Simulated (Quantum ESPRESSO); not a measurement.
# GaN (F-43m): third-order response

Aim: Raman and infrared lines of GaN (F-43m).

Main program and level: Quantum ESPRESSO 8.0 development, patched; DFT LDA, scalar-relativistic, plane waves, PseudoDojo norm-conserving pseudopotentials.

**1. Set-up**

The structure is cubic, space group F-43m (No. 216). The conventional cell has a = 4.507 Å, b = 4.507 Å, c = 4.507 Å, α = 90.00°, β = 90.00°, γ = 90.00°. Nearest to Ga lie 4 N at 1.95 Å. N has 4 Ga at 1.95 Å nearest. Farther neighbours and most contacts between anions are not listed.

**2. A first look**

A cheap run with smearing and empty bands tells whether the crystal has a gap, which decides between fixed occupations and smearing later on.

Input file probe.in:

```
&control
   calculation = 'scf'
   prefix = 'x'
   outdir = './tmp'
   pseudo_dir = './pseudo'
   tprnfor = .true.
   tstress = .true.
   verbosity = 'high'
/
&system
   ibrav = 0
   nat = 2
   ntyp = 2
   ecutwfc = 84.0
   occupations = 'smearing'
   smearing = 'gaussian'
   degauss = 0.01
/
&electrons
   conv_thr = 1.0d-07
   mixing_beta = 0.7
   electron_maxstep = 100
/
ATOMIC_SPECIES
 Ga     69.7230  Ga.upf
 N      14.0070  N.upf
CELL_PARAMETERS angstrom
    -2.253500610    0.000000000    2.253500610
     0.000000000    2.253500610    2.253500610
    -2.253500610    2.253500610    0.000000000
ATOMIC_POSITIONS crystal
 Ga     0.000000000   0.000000000   0.000000000
 N      0.750000000   0.750000000   0.750000000
K_POINTS automatic
 8 8 8 0 0 0
```

On the command line:

```console
$ OMP_NUM_THREADS=1 mpirun -n 4 pw.x -nk 4 -in probe.in > probe.out
```

The program printed:

```text
[banners, grids, parts of the stress and lines that vanish by symmetry left out]
Program PWSCF v.8.0dev
     Message from routine setup:
     using ibrav=0 with symmetry is DISCOURAGED, use correct ibrav instead
[...]
kinetic-energy cutoff     =      84.0000  Ry
     charge density cutoff     =     336.0000  Ry
     scf convergence threshold =      1.0E-07
[...]
Exchange-correlation= SLA-PW-NOGX-NOGC
                           (   1   4   0   0   0   0   0)
[...]
24 Sym. Ops. (no inversion) found
[...]
(     0          1          0      )
                  (     0          0          1      )
[...]
(  0.0000000  1.0000000  0.0000000 )
                  (  0.0000000  0.0000000  1.0000000 )
[...]
(     1          0         -1      )
                  (     0          0         -1      )
[...]
(  0.0000000  1.0000000  0.0000000 )
[...]
(    -1          0          1      )
                  (    -1          0          0      )
[...]
(  0.0000000  0.0000000  1.0000000 )
                  (  0.0000000 -1.0000000  0.0000000 )
[...]
number of k points=    29  Gaussian smearing, width (Ry)=  0.0100
[...]
End of self-consistent calculation
[...]
the Fermi energy is    11.2208 ev
!    total energy              =    -173.54813318 Ry
[...]
convergence has been achieved in   8 iterations
[...]
atom    1 type  1   force =     0.00000000    0.00000000    0.00000000
     atom    2 type  2   force =     0.00000000    0.00000000    0.00000000
[...]
Total force =     0.000000     Total SCF correction =     0.000000
[...]
total   stress  (Ry/bohr**3)                   (kbar)     P=      -67.44
[...]
XML data file, charge density, pseudopotentials, collected wavefunctions

   JOB DONE.
```

The job ended after 3.9 s (4 MPI ranks of Intel Xeon at 2.70GHz, shared host; 14 s of CPU time).

This step gave:

* volume per atom: 11.44 Å³
* pressure: -6.744 GPa
* gap on the k-mesh: 1.769 eV

A gap of 1.8 eV opens on this mesh, so the crystal is taken as an insulator; the start stands at -6.7 GPa.

**3. Relaxing the cell and atoms**

The relaxation runs at a cutoff a fifth above that of the response, since stress converges more slowly with the basis than frequencies do. Forces and stress are brought to rest with tight thresholds.

Input file relax.in:

```
&control
   calculation = 'vc-relax'
   prefix = 'x'
   outdir = './tmp'
   pseudo_dir = './pseudo'
   tprnfor = .true.
   tstress = .true.
   forc_conv_thr = 2.0d-05
   etot_conv_thr = 1.0d-07
   nstep = 40
/
&system
   ibrav = 0
   nat = 2
   ntyp = 2
   ecutwfc = 101
   occupations = 'fixed'
   nbnd = 11
/
&electrons
   conv_thr = 1.0d-11
   mixing_beta = 0.7
   electron_maxstep = 100
/
&ions
/
&cell
   press_conv_thr = 0.2
/
ATOMIC_SPECIES
 Ga     69.7230  Ga.upf
 N      14.0070  N.upf
CELL_PARAMETERS angstrom
    -2.253500610    0.000000000    2.253500610
     0.000000000    2.253500610    2.253500610
    -2.253500610    2.253500610    0.000000000
ATOMIC_POSITIONS crystal
 Ga     0.000000000   0.000000000   0.000000000
 N      0.750000000   0.750000000   0.750000000
K_POINTS automatic
 10 10 10 0 0 0
```

On the command line:

```console
$ OMP_NUM_THREADS=1 mpirun -n 4 pw.x -nk 4 -in relax.in > relax.out
```

The program printed:

```text
[banners, grids, parts of the stress and lines that vanish by symmetry left out]
[banner, memory and clock lines left out]
Program PWSCF v.8.0dev

[...]
kinetic-energy cutoff     =     101.0000  Ry
     charge density cutoff     =     404.0000  Ry
     scf convergence threshold =      1.0E-11
[...]
energy convergence thresh.=      1.0E-07
     force convergence thresh. =      2.0E-05
     press convergence thresh. =      2.0E-01
     Exchange-correlation= SLA-PW-NOGX-NOGC
                           (   1   4   0   0   0   0   0)
[...]
24 Sym. Ops. (no inversion) found
[...]
number of k points=    47
[...]
End of self-consistent calculation
[...]
highest occupied, lowest unoccupied level (ev):    10.2216   11.9913
!    total energy              =    -173.54819754 Ry
[...]
convergence has been achieved in  14 iterations
[...]
atom    1 type  1   force =     0.00000000    0.00000000    0.00000000
     atom    2 type  2   force =     0.00000000    0.00000000    0.00000000
     Total force =     0.000000     Total SCF correction =     0.000000
[...]
total   stress  (Ry/bohr**3)                   (kbar)     P=      -67.78
[...]
number of bfgs steps    =   0
[...]
CELL_PARAMETERS (angstrom)
[...]
ATOMIC_POSITIONS (crystal)
Ga               0.0000000000        0.0000000000        0.0000000000
N                0.7500000000        0.7500000000        0.7500000000
[...]
New effective cutoffs (rho, wfc):  412.17  103.35
[...]
End of self-consistent calculation
[...]
highest occupied, lowest unoccupied level (ev):    10.7917   12.7918
!    total energy              =    -173.54950220 Ry
[...]
convergence has been achieved in   8 iterations
[...]
atom    1 type  1   force =     0.00000000   -0.00000000    0.00000000
     atom    2 type  2   force =     0.00000000    0.00000000    0.00000000
     Total force =     0.000000     Total SCF correction =     0.000000
[...]
total   stress  (Ry/bohr**3)                   (kbar)     P=       -2.92
[...]
number of bfgs steps    =   1
[...]
CELL_PARAMETERS (angstrom)
[...]
ATOMIC_POSITIONS (crystal)
Ga               0.0000000000        0.0000000000       -0.0000000000
N                0.7500000000        0.7500000000        0.7500000000
[...]
New effective cutoffs (rho, wfc):  412.60  103.46
[...]
End of self-consistent calculation
[...]
highest occupied, lowest unoccupied level (ev):    10.8174   12.8277
!    total energy              =    -173.54950433 Ry
[...]
convergence has been achieved in   8 iterations
[...]
atom    1 type  1   force =     0.00000000    0.00000000   -0.00000000
     atom    2 type  2   force =     0.00000000    0.00000000    0.00000000
     Total force =     0.000000     Total SCF correction =     0.000000
[...]
total   stress  (Ry/bohr**3)                   (kbar)     P=        0.19
[...]
number of bfgs steps    =   2
[...]
small trust_radius: resetting bfgs history
[...]
CELL_PARAMETERS (angstrom)
[...]
ATOMIC_POSITIONS (crystal)
Ga              -0.0000000000       -0.0000000000        0.0000000000
N                0.7500000000        0.7500000000        0.7500000000
[...]
New effective cutoffs (rho, wfc):  412.57  103.45
[...]
End of self-consistent calculation
[...]
highest occupied, lowest unoccupied level (ev):    10.8158   12.8255
!    total energy              =    -173.54950434 Ry
[...]
convergence has been achieved in   6 iterations
[...]
atom    1 type  1   force =     0.00000000   -0.00000000    0.00000000
     atom    2 type  2   force =    -0.00000000    0.00000000   -0.00000000
     Total force =     0.000000     Total SCF correction =     0.000000
[...]
total   stress  (Ry/bohr**3)                   (kbar)     P=       -0.01
[...]
bfgs converged in   4 scf cycles and   3 bfgs steps
[...]
End of BFGS Geometry Optimization
     Final enthalpy           =    -173.5495043427 Ry
     File ./tmp/x.bfgs deleted, as requested
[...]
CELL_PARAMETERS (angstrom)
[...]
ATOMIC_POSITIONS (crystal)
Ga              -0.0000000000       -0.0000000000        0.0000000000
N                0.7500000000        0.7500000000        0.7500000000
[...]
Final scf calculation at the relaxed structure.
[...]
kinetic-energy cutoff     =     101.0000  Ry
     charge density cutoff     =     404.0000  Ry
     scf convergence threshold =      1.0E-13
[...]
press convergence thresh. =      2.0E-01
     Exchange-correlation= SLA-PW-NOGX-NOGC
                           (   1   4   0   0   0   0   0)
[...]
24 Sym. Ops. (no inversion) found
[...]
number of k points=    47
[...]
End of self-consistent calculation
[...]
highest occupied, lowest unoccupied level (ev):    10.8158   12.8255
!    total energy              =    -173.54949725 Ry
[...]
convergence has been achieved in  14 iterations
[...]
atom    1 type  1   force =    -0.00000000   -0.00000000    0.00000000
     atom    2 type  2   force =    -0.00000000   -0.00000000    0.00000000
     Total force =     0.000000     Total SCF correction =     0.000000
[...]
total   stress  (Ry/bohr**3)                   (kbar)     P=        0.04
[...]
XML data file, charge density, pseudopotentials, collected wavefunctions
```

Run time: 34 s. Hardware: 4 MPI ranks; 2.3 min of CPU time.

The steps of the relaxation:

```tsv
step	energy less that of the first step (eV)	largest force (eV/Å)	pressure (GPa)	volume (Å³)
1	0.0000	0.0000	-6.78	22.89
2	-0.0178	0.0000	-0.29	22.11
3	-0.0178	0.0000	0.02	22.07
4	-0.0178	0.0000	0.00	22.07
5	-0.0177	0.0000	0.00	22.07
```

```tsv
conventional cell, symmetrised	before	after	change
a (Å)	4.507	4.453	-1.2 %
b (Å)	4.507	4.453	-1.2 %
c (Å)	4.507	4.453	-1.2 %
volume (Å³/atom)	11.44	11.04	-3.6 %
```

Final coordinates:

```cif
data_structure
_symmetry_space_group_name_H-M 'P 1'
_symmetry_Int_Tables_number 1
_cell_length_a 3.1487
_cell_length_b 3.1487
_cell_length_c 3.1487
_cell_angle_alpha 60.000
_cell_angle_beta 60.000
_cell_angle_gamma 60.000
_cell_volume 22.07
loop_
_atom_site_label
_atom_site_type_symbol
_atom_site_fract_x
_atom_site_fract_y
_atom_site_fract_z
_atom_site_occupancy
Ga1 Ga 0.00000 0.00000 0.00000 1
N2 N 0.75000 0.75000 0.75000 1
```

The last row of the table of steps is pw.x's closing run on a basis chosen anew for the final cell, so its energy can jump.

Numbers from this step:

- volume per atom: 11.04 Å³
- pressure: 0.004 GPa
- gap on the k-mesh: 2.010 eV

The volume changes by -3.6 % from the cell with which this run began.

**4. Self-consistent run for the response**

The response is built on this ground state, so it is converged far tighter than an energy would need. With a gap, occupations are fixed, which also allows the response to an electric field.

Input file scf.in:

```
&control
   calculation = 'scf'
   prefix = 'x'
   outdir = './tmp'
   pseudo_dir = './pseudo'
   tprnfor = .true.
   tstress = .true.
/
&system
   ibrav = 0
   nat = 2
   ntyp = 2
   ecutwfc = 84.0
   occupations = 'fixed'
   nbnd = 11
/
&electrons
   conv_thr = 1.0d-12
   mixing_beta = 0.7
   electron_maxstep = 100
/
ATOMIC_SPECIES
 Ga     69.7230  Ga.upf
 N      14.0070  N.upf
CELL_PARAMETERS angstrom
    -2.226472965    0.000000000    2.226472965
     0.000000000    2.226472965    2.226472965
    -2.226472965    2.226472965    0.000000000
ATOMIC_POSITIONS crystal
 Ga     0.000000000   0.000000000   0.000000000
 N      0.750000000   0.750000000   0.750000000
K_POINTS automatic
 12 12 12 0 0 0
```

On the command line:

```console
$ OMP_NUM_THREADS=1 mpirun -n 4 pw.x -nk 4 -in scf.in > scf.out
```

The program printed:

```text
[banners, grids, parts of the stress and lines that vanish by symmetry left out]
[banner, memory and clock lines left out]
Program PWSCF v.8.0dev

[...]
kinetic-energy cutoff     =      84.0000  Ry
     charge density cutoff     =     336.0000  Ry
     scf convergence threshold =      1.0E-12
[...]
Exchange-correlation= SLA-PW-NOGX-NOGC
                           (   1   4   0   0   0   0   0)
[...]
24 Sym. Ops. (no inversion) found
[...]
number of k points=    72
[...]
End of self-consistent calculation
[...]
highest occupied, lowest unoccupied level (ev):    10.8158   12.8255
!    total energy              =    -173.54946738 Ry
[...]
convergence has been achieved in  13 iterations
[...]
atom    1 type  1   force =     0.00000000    0.00000000   -0.00000000
     atom    2 type  2   force =     0.00000000    0.00000000   -0.00000000
     Total force =     0.000000     Total SCF correction =     0.000000
[...]
total   stress  (Ry/bohr**3)                   (kbar)     P=        0.08
[...]
XML data file, charge density, pseudopotentials, collected wavefunctions
```

Wall time 9.6 s (4 MPI ranks); 37 s of CPU time.

Numbers from this step:

```yaml
pressure: 0.008 GPa
```

The cell stands at 0.008 GPa, close enough for phonons.

(Continued in part 2 of 3.)

[Host names and launcher messages were left out of these logs when they were recorded.]

[Logs are printed without paths, hosts, clocks, repeated set-up lines and the standing remarks that a program may print on its own settings, such as how far it seeks lower states.]

[Hosts, paths, dates, database ids (printed as entryN), source tags and the programs' standing remarks are cut or masked in the printed files.]
